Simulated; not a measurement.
# Simulated STM of W2CS2 MXene, 2 layers, AB, part 2 of 4

Wanted: filled- and empty-state images of W2CS2 MXene, 2 layers, AB.

Plane-wave DFT, PBE-D4, built-in PAW (the session's first sound run).

So far. Step 2 (Relaxing the slab): The lattice constant a goes from 3.125 to 3.245 Å.

## 3. Images and spectra

This step: plane-wave DFT, PBE-D4, built-in PAW; Tersoff-Hamann images.

In the Tersoff-Hamann model the current follows the density of the states between the Fermi level and the bias, at the tip's place. That density is a faint tail, so the mesh is dense, empty bands are added and converged tightly, and narrow windows give the spectrum.

The cell differs from the one that the last finished run ended in (c 60.800 → 31.154 Å).

input.yaml reads:

```yaml
crystal:
  lattice:
    - [3.2447566951, 0.0, 0.0]
    - [-1.6223783475, 2.810041727, 0.0]
    - [0.0, 0.0, 31.1544986519]
  atoms:
    - { symbol: S, position: [0.3333333333, 0.6666666667, 0.2728337918] }
    - { symbol: W, position: [0.6666666667, 0.3333333333, 0.3248145608] }
    - { symbol: C, position: [0.0, 0.0, 0.3589607171] }
    - { symbol: W, position: [0.3333333333, 0.6666666667, 0.3931296907] }
    - { symbol: S, position: [0.6666666667, 0.3333333333, 0.4450537736] }
    - { symbol: S, position: [0.6666666667, 0.3333333333, 0.5549462264] }
    - { symbol: W, position: [0.0, 0.0, 0.6068703093] }
    - { symbol: C, position: [0.3333333333, 0.6666666667, 0.6410392829] }
    - { symbol: W, position: [0.6666666667, 0.3333333333, 0.6751854392] }
    - { symbol: S, position: [0.0, 0.0, 0.7271662082] }
kpoints:
  mp_grid: { grid: [24, 24, 1] }
hamiltonian:
  xc: pbe
  dispersion: d4
scf:
  occupations: { method: fermi_dirac, width: 0.05 }
  convergence: { dr2_threshold: 1.0e-09 }
  n_extra_bands: 18
efield:
  axis: 3
  dipole_correction: true
  ramp_position: 0.97
  ramp_width: 0.06
output:
  band_densities:
    - { e_range: [-1.2, 0] }
    - { e_range: [-2.0, 0] }
    - { e_range: [-2.8, 0] }
    - { e_range: [0, 1.2] }
    - { e_range: [0, 2.0] }
    - { e_range: [0, 2.8] }
    - { e_range: [-3.0, -2.8] }
    - { e_range: [-2.8, -2.6] }
    - { e_range: [-2.6, -2.4] }
    - { e_range: [-2.4, -2.2] }
    - { e_range: [-2.2, -2.0] }
    - { e_range: [-2.0, -1.8] }
    - { e_range: [-1.8, -1.6] }
    - { e_range: [-1.6, -1.4] }
    - { e_range: [-1.4, -1.2] }
    - { e_range: [-1.2, -1.0] }
    - { e_range: [-1.0, -0.8] }
    - { e_range: [-0.8, -0.6] }
    - { e_range: [-0.6, -0.4] }
    - { e_range: [-0.4, -0.2] }
    - { e_range: [-0.2, 0.0] }
    - { e_range: [0.0, 0.2] }
    - { e_range: [0.2, 0.4] }
    - { e_range: [0.4, 0.6] }
    - { e_range: [0.6, 0.8] }
    - { e_range: [0.8, 1.0] }
    - { e_range: [1.0, 1.2] }
    - { e_range: [1.2, 1.4] }
    - { e_range: [1.4, 1.6] }
    - { e_range: [1.6, 1.8] }
    - { e_range: [1.8, 2.0] }
    - { e_range: [2.0, 2.2] }
    - { e_range: [2.2, 2.4] }
    - { e_range: [2.4, 2.6] }
    - { e_range: [2.6, 2.8] }
    - { e_range: [2.8, 3.0] }
  band_residual_tolerance: 0.0001
  dos: { projected: true, e_range: [-5, 4] }
  write_potential: true
  write_density: true
  volumetric_format: npy
```

Run with:

```bash
$ dft run input.yaml --threads 4 --pin off --max-ram 6144MiB --backend cpu --events-out ev --progress --plain --runs-dir out
```

Numbers of over 12 decimals in the logs are rounded to 6 here.

Log:

```text
[...]
Crystal: 10 atoms, lattice volume = 284.064 Å³
Basis set: ecut = 420 eV, 5697 PW (Γ)
Bands: 62, of which v1, the nominal top of the filled ones, is band 44 counted from 1 (43 counted from 0)
Symmetry: 6 space group operations
k-points: 61 of 576 (time reversal used)
[...]
SCF iter   1: F=—  HF=-45656.397064 eV  |F-HF|=—  |Δ(HF+E_count)|=         —  Δρ=5.22e-3  dr2=1.72e-1  ethr=1.77e-3  p=0.000 e·Å  D=7.08e-14 V/Å  ΔV_dip=-0.00 eV  dr2_dipole=9.24e-7  V_vac-E_F(+/−)=5.20/5.20 eV  ⟨swp⟩=7.9  Hψ=19595  notcnv=0  defer=189
efield: sawtooth ramp at fractional position 0.9700 (set: `efield.ramp_position`, or a place that a band, a saddle search or an elastic batch's reference lends), width 0.0600; the density the first Hamiltonian is built on has a dipole p = 0.000 e·Å; the dipole correction subtracts the counter field D = 7.08e-14 V/Å, which shifts the + side's vacuum level by -0.00 eV against the − side's; the planar-averaged density in the ramp window peaks in size at 2.9e-5 e/Å³
[...]
SCF iter   2: F=—  HF=-45656.399448 eV  |F-HF|=—  |Δ(HF+E_count)|=   2.38e-3  Δρ=2.90e-3  dr2=1.15e-1  ethr=1.95e-4  p=-0.000 e·Å  D=-9.39e-6 V/Å  ΔV_dip=0.00 eV  dr2_dipole=1.02e-6  V_vac-E_F(+/−)=5.16/5.16 eV  ⟨swp⟩=3.3  Hψ=6860  notcnv=0  defer=498
[...]
SCF iter   8: F=-45656.386166 eV  HF=-45656.386166 eV  |F-HF|=2.50e-9  |Δ(HF+E_count)|=   1.06e-8  Δρ=6.37e-7  dr2=5.08e-10  ethr=1.14e-12  p=-0.000 e·Å  D=-1.49e-8 V/Å  ΔV_dip=0.00 eV  dr2_dipole=2.76e-16  V_vac-E_F(+/−)=5.06/5.06 eV  ⟨swp⟩=18.5  Hψ=22814  notcnv=0
SCF 1 converged in 8 iterations: F = -45656.386166 eV  dr2 = 5.08e-10
[...]
NSCF: frozen V_eff on 10 k-points
efield: sawtooth ramp at fractional position 0.9700 (kept from the solve that this one continues, or follows in the run), width 0.0600; the density the first Hamiltonian is built on has a dipole p = -0.000 e·Å; the dipole correction subtracts the counter field D = -1.49e-8 V/Å, which shifts the + side's vacuum level by +0.00 eV against the − side's; the planar-averaged density in the ramp window peaks in size at 4.1e-7 e/Å³
WARN: The output density's exchange-correlation potential varies sharply where the density is thin. Do not read a vacuum level from v_tot or v_xc, or from such a field of the output density. On a cell that repeats whose density bears no net charge and no dipole along the vacuum's axis use v_es (v_loc + v_h of the components); under efield.dipole_correction with no amplitude use v_es + v_field, which holds any externa [...]
SCF converged after 8 iterations
Free energy (F): -45656.386166 eV
[...]
Internal energy: -45656.359055 eV  (E = F + TS)
E sigma→0 (E₀):  -45656.372611 eV
Entropy (-TS):   -0.027110 eV (-2.711 meV/atom)
Fermi energy:    5.263115 eV
Dipole field:    D = 0.000000 V/Å  (p = 0.000000 e·Å, saw-weighted, corrected)
Work function:   Φ+ = 5.0590 eV   Φ− = 5.0590 eV
Levels:          The Fermi level and band energies are counted from a zero that moves with the ramp; work functions are not
[...]
--- Band table (eV; the first three rows and the last of 61) ---
  k-point 0: bands = [... 40 lower, 4.1593, 4.3189, 4.6000, 4.6000, 4.6353, 4.6353, 6.0175, 6.0175, ... 14 higher]
  k-point 1: bands = [... 40 lower, 4.0051, 4.1267, 4.6205, 4.6554, 4.6934, 4.7711, 6.0228, 6.0267, ... 14 higher]
  k-point 2: bands = [... 40 lower, 3.7020, 3.8034, 4.6486, 4.6821, 4.8399, 4.9502, 6.0394, 6.0539, ... 14 higher]
  k-point 60: bands = [... 40 lower, 4.4180, 4.5294, 4.5294, 4.6434, 4.7814, 4.7814, 6.8665, 6.9448, ... 14 higher]
--- Band densities, each state counted as filled ---
  window                                       electrons  max residual (eV)  cut levels
  e_range: [-1.2, 0]                            4.000000             6.8e-6           0
  e_range: [-2, 0]                              6.208333             6.8e-6           0
  e_range: [-2.8, 0]                            9.975694             6.8e-6           0
  e_range: [0, 1.2]                             5.062500             4.7e-5           0
  e_range: [0, 2]                              13.986111             4.7e-5           0
  e_range: [0, 2.8]                            18.159722             4.7e-5           0
  e_range: [-3, -2.8]                           1.593750             3.6e-6           0
  e_range: [-2.8, -2.6]                         0.895833             3.9e-6           0
  e_range: [-2.6, -2.4]                         0.659722             3.9e-6           0
  e_range: [-2.4, -2.2]                         0.909722             3.8e-6           0
  e_range: [-2.2, -2]                           1.302083             3.9e-6           0
  e_range: [-2, -1.8]                           0.791667             3.9e-6           0
  e_range: [-1.8, -1.6]                         0.458333             3.8e-6           0
  e_range: [-1.6, -1.4]                         0.395833             3.4e-6           0
  e_range: [-1.4, -1.2]                         0.562500             3.5e-6           0
  e_range: [-1.2, -1]                           0.461806             3.8e-6           0
  e_range: [-1, -0.8]                           0.510417             3.5e-6           0
  e_range: [-0.8, -0.6]                         1.097222             3.2e-6           0
  e_range: [-0.6, -0.4]                         0.576389             3.4e-6           0
  e_range: [-0.4, -0.2]                         0.562500             3.9e-6           0
  e_range: [-0.2, 0]                            0.791667             6.8e-6           0
  e_range: [0, 0.2]                             0.770833             4.7e-5           0
  e_range: [0.2, 0.4]                           0.604167             3.9e-5           0
  e_range: [0.4, 0.6]                           0.604167             4.7e-5           0
  e_range: [0.6, 0.8]                           1.555556             3.5e-5           0
  e_range: [0.8, 1]                             0.916667             3.5e-5           0
  e_range: [1, 1.2]                             0.611111             2.9e-5           0
  e_range: [1.2, 1.4]                           2.541667             3.5e-5           0
  e_range: [1.4, 1.6]                           1.666667             3.5e-5           0
  e_range: [1.6, 1.8]                           3.538194             3.4e-5           0
  e_range: [1.8, 2]                             1.177083             3.2e-5           0
  e_range: [2, 2.2]                             1.361111             3.2e-5           0
  e_range: [2.2, 2.4]                           0.840278             2.3e-5           0
  e_range: [2.4, 2.6]                           1.388889             2.8e-5           0
  e_range: [2.6, 2.8]                           0.583333             3.2e-5           0
  e_range: [2.8, 3]                             0.958333             3.5e-5           0
```

Elapsed: 52 s, on 4 threads of Arm Neoverse V1, shared host; peak memory 1.4 GiB.

Numbers from this step:

- energy at zero smearing: -45656.3726 eV
- work function, upper face: 5.059 eV
- dipole along the normal: 6.03e-9 e·Å
- decay constant at -1.2 V: 1.270 Å⁻¹
- decay constant at -2 V: 1.331 Å⁻¹
- decay constant at -2.8 V: 1.375 Å⁻¹
- decay constant at +1.2 V: 1.211 Å⁻¹
- decay constant at +2 V: 1.100 Å⁻¹
- decay constant at +2.8 V: 1.084 Å⁻¹

Tip height over the top atom over a1 and a2. Constant current at the density 4.290e-07 e/Å^3, sample bias +1.2 V.

Ten even steps from '_' (4.995 Å) to '@' (5.008 Å):
```
@@@@@@%%****++----::........::----++****%%@@@@@@
@@@@%%##**++----::..........::----++**##%%@@@@@@
%%%%##**++==--::....____....::--==++**##%%%%@@@@
##****++==--::..__________..::--==++****##%%%%%%
****++==--::..____________..::--==++******####**
++++----::..______________..::----++++**********
==----::..________________..::----==++++****++++
----::..__________________..::----====++++++====
--::....________________....::--------====------
::....__________________....::------------------
......________________......::::------------::::
........__________........::::::::::--::::::::::
........................::::::::::::::::::::::::
::::::::::::::::::::::::::::::::::::::::::::::::
----------------------::::::::::::::::::::::::--
------======------------::::::::::::::::::------
==++++++++++++====------::::::::::::::::------==
++**********++++==--------::::::::::--------==++
****####******++++==----::::::::::::----==++++**
##%%%%%%##******++==----::::::::::----==++******
%%@@@@%%%%##****++------::::::::------++****##%%
@@@@@@@@%%##**++==----::::::::::----==++**##%%@@
@@@@@@@@%%****++==----::::::::----==++****%%@@@@
@@@@@@%%##**++==----::......::----==++**##%%@@@@
```
Columns: a1 from 0 to 0.958; rows upwards: a2 from 0 to 0.958.

Tip height over the top atom over a1 and a2. Constant current at the density 1.904e-07 e/Å^3, sample bias -1.2 V.

Ten even steps from '_' (4.989 Å) to '@' (5.016 Å):
```
@@@@%%%%##**++==--::::::::::::--==++**##%%%%@@@@
@@%%%%##**++++==--::::::::::--==++++**##%%%%@@@@
%%%%####**++==----::::::::----==++**####%%%%%%%%
####****++====--::::::::::--====++****####%%%%%%
##**++++====--::::::::::::--====++++**##########
++++++====--::::::::::::::--====++++++**********
======----::::::::::::::::----======++++++++++++
==------::::::::::::::::::------================
--::::::::::::::::::::::::::::------------------
::::::::::::::::::::::::::::::::::::::::::::::::
::::::::::::::::::::::::::::::................::
::::::::::::::::::::::::::......................
::::::------------::::::......____________......
::::----======----::::::....______________....::
----============----::....________________....::
====++++++++++====--::....______________....::--
==++++****++++====--::....____________....::--==
++****##****++++==--::....__________....::--==++
############**++==--::....________....::--==++**
##%%%%%%####**++==--::....______....::--==++**##
%%%%%%%%%%##**++==--::............::--==++**##%%
@@@@@@%%%%##**++==--::..........::--==++**##%%%%
@@@@@@%%%%##**++==--::::....::::--==++**##%%%%@@
@@@@@@%%####++====--::::::::::--====++####%%@@@@
```
Columns: a1 from 0 to 0.958; rows upwards: a2 from 0 to 0.958.

Tip height over the top atom over a1 and a2. Constant current at the density 4.935e-05 e/Å^3, sample bias -2 V.

Values in Å, 12 rows by 16 columns, each cell a mean:
```
3.12 3.11 3.09 3.06 3.03 2.99 2.96 2.95 2.95 2.97 3.01 3.04 3.07 3.10 3.12 3.12
3.10 3.08 3.06 3.03 3.00 2.98 2.96 2.96 2.97 2.99 3.02 3.05 3.08 3.09 3.10 3.11
3.06 3.04 3.02 3.00 2.97 2.96 2.95 2.96 2.98 3.00 3.02 3.04 3.06 3.07 3.07 3.07
3.01 3.00 2.98 2.97 2.96 2.95 2.95 2.96 2.97 2.98 3.00 3.01 3.02 3.03 3.03 3.02
2.96 2.96 2.96 2.96 2.95 2.95 2.95 2.96 2.96 2.96 2.96 2.97 2.97 2.97 2.97 2.97
2.94 2.95 2.96 2.96 2.97 2.96 2.96 2.95 2.94 2.92 2.91 2.91 2.91 2.91 2.92 2.93
2.95 2.97 2.99 2.99 2.99 2.98 2.96 2.94 2.91 2.89 2.86 2.86 2.86 2.87 2.90 2.92
2.99 3.01 3.03 3.03 3.02 3.00 2.97 2.94 2.89 2.86 2.83 2.83 2.85 2.88 2.92 2.96
3.04 3.06 3.06 3.06 3.04 3.01 2.97 2.93 2.88 2.85 2.84 2.85 2.89 2.93 2.98 3.01
3.09 3.09 3.09 3.08 3.05 3.02 2.97 2.93 2.89 2.87 2.87 2.90 2.95 2.99 3.03 3.06
3.12 3.12 3.11 3.09 3.05 3.02 2.97 2.94 2.91 2.90 2.92 2.96 3.01 3.04 3.08 3.10
3.13 3.12 3.11 3.08 3.05 3.01 2.97 2.94 2.93 2.94 2.97 3.01 3.05 3.08 3.11 3.12
```
Columns: a1 from 0 to 0.958; rows upwards: a2 from 0 to 0.958.

Tip height over the top atom over a1 and a2. Constant current at the density 2.416e-07 e/Å^3, sample bias -2 V.

Ten even steps from '0' (4.978 Å) to '9' (5.026 Å):
```
999876654332233456678999
998776544333334456778999
887765543333334556778899
877665443333344566778888
766554433333344556677777
665544333333344556666666
554443333333344455556655
444333333333334444455544
333333333333333333333333
333333333333333333333333
223333333333222222222222
223333333332222111111122
233344443332211110011112
334444444332211000001122
344555544332110000001123
455565554332110000011233
566666654332100000012334
667776654332100000123345
777777655332110011233556
888887665332111112335667
899887665332111123356678
999987654332212233456789
999987654332222334567899
999887654332223345678899
```
Columns: a1 from 0 to 0.958; rows upwards: a2 from 0 to 0.958.

Density over a1 and a2. Constant height 5 Å over the top atom, sample bias +2 V.

Ten even steps from '_' (3.21 × 1e-6 e/Å³) to '@' (3.26 × 1e-6 e/Å³):
```
@@@@%%%%##**++==--::::....::::--==++**##%%%%@@@@
@@%%%%##**++==----::::::::::----==++**##%%%%@@@@
%%%%##**++++==----::::::::----==++++**##%%%%%%%%
####**++++==------::::::------==++++**####%%%%%%
****++++==--------------------==++++****########
++++====----------------------====++++++******++
====----------------------------======++++++++==
------------------------------------==========--
::::::::::------------::::::::::----------------
::::::::::----------::::::::::::::::::::::::::::
....::::::--------::::::........................
....::::----------::::............______........
..::::------------::::......________________....
::::--------------::::....__________________....
::----========----::::....________________....::
--====++++++====----::....______________....::--
==++++++++++++==----::..________________..::----
++**********++====--::..______________..::--====
**########**++++==--::..____________..::--==++++
##%%%%%%####**++==--::....______....::--==++**##
%%%%%%%%%%##**++==--::....____....::--==++**##%%
@@@@@@%%%%##**++==--::..........::--==++**##%%%%
@@@@@@%%%%##++==----::........::----==++##%%%%@@
@@@@@@%%##**++==--::::......::::--==++**##%%@@@@
```
Columns: a1 from 0 to 0.958; rows upwards: a2 from 0 to 0.958.

Local density of states 4 A over the top atom against energy, zero at the Fermi level; values in e/(Å³ eV):

```
energy (eV)  mean over the cell  over S (atom 10)  over W (atom 9)
      -2.90              3.0e-6            4.3e-6           2.2e-6
      -2.70              2.9e-6            3.9e-6           2.3e-6
      -2.50              3.1e-6            3.6e-6           2.8e-6
      -2.30              2.4e-6            2.9e-6           2.1e-6
      -2.10              4.2e-6            5.1e-6           3.6e-6
      -1.90              1.3e-6            1.9e-6           9.3e-7
      -1.70              1.0e-6            1.4e-6           6.8e-7
      -1.50              1.2e-6            1.6e-6           9.1e-7
      -1.30              1.3e-6            1.8e-6           1.0e-6
      -1.10              1.1e-6            1.4e-6           9.2e-7
      -0.90              9.7e-7            1.2e-6           7.7e-7
      -0.70              1.3e-6            1.5e-6           1.1e-6
      -0.50              1.2e-6            1.4e-6           1.1e-6
      -0.30              1.9e-6            2.1e-6           1.8e-6
      -0.10              5.5e-6            5.7e-6           5.4e-6
       0.10              4.5e-6            4.8e-6           4.5e-6
       0.30              6.4e-6            6.6e-6           6.4e-6
       0.50              3.6e-6            3.9e-6           3.5e-6
       0.70              5.5e-6            5.8e-6           5.4e-6
       0.90              1.7e-6            1.8e-6           1.6e-6
       1.10              3.0e-6            3.1e-6           2.7e-6
       1.30              3.2e-5            3.3e-5           3.0e-5
       1.50              2.6e-5            2.7e-5           2.5e-5
       1.70              5.0e-5            5.1e-5           5.0e-5
       1.90              1.4e-5            1.4e-5           1.4e-5
       2.10              1.7e-5            1.7e-5           1.7e-5
       2.30              4.7e-6            4.9e-6           4.7e-6
       2.50              1.1e-5            7.3e-6           8.7e-6
       2.70              4.4e-6            3.5e-6           3.8e-6
       2.90              1.0e-5            8.6e-6           8.6e-6
```

[end of part 2 of 4]

[Logs are printed without paths, hosts, clocks, repeated set-up lines and the standing remarks that a program may print on its own settings, such as how far it seeks lower states.]

[Hosts, paths, dates, database ids (printed as entryN), source tags and the programs' standing remarks are cut or masked in the printed files.]
